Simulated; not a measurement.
# Calculated records

**How much does S in Ni(111), 2x2 scatter?**

The cell holds 44 atoms: 43 Ni and 1 S. Its edges and angles: a = 4.984 Å, b = 4.984 Å, c = 22.427 Å, α = 86.8°, β = 93.2°, γ = 120.0°. It derives from Ni. Regions: lead, 24 atoms (24 Ni); scattering region, 20 atoms (19 Ni and 1 S). The structure is stacked along c, and the current runs across the ab planes.

- method: plane-wave DFT, PBE, PAW files, collinear spin; ballistic transport by layer matching (Landauer), zero bias; PAW set soft_1 (and 1 further level or step)
- program: unnamed code
- settings of one run: cutoff 420 eV, 5×5×1 k-mesh, Fermi-Dirac occupations, smearing width 0.1 eV, face Ni(111), defect S, site substitutional, lateral cell 2x2, PAW set soft 1, starting moments on Ni, summing to 43 μB
- cost: 1 run, 14 min in all on 4 threads of Arm Neoverse V1, shared host (the runs of this entry)
- notes: The run is spin-polarised, with a total moment of 27.31 μB a cell (absolute 30.90). One magnetic start was tried, and the two spins conduct in parallel without mixing.
- share of channels that pass, rigid: 0.595
- area resistance, rigid: 0.404 fΩ m²
- resistivity per at.% from the area resistance, times 3/4, rigid: 5.96 µΩ cm

The plane of defects adds 0.40 fΩ m². Scaled to one atomic per cent that is 7.9 µΩ cm as it stands and 6.0 with the factor 3/4 for isotropic scattering on a spherical Fermi surface; with the reflection in place of the resistance taken as linear in the density it would be 3.5. These are rough estimates of the dilute value, not bounds. One S in each 2x2 cell reflects 41 % of the lead's channels.

[Hosts, paths, dates, database ids (printed as entryN), source tags and the programs' standing remarks are cut or masked in the printed files.]
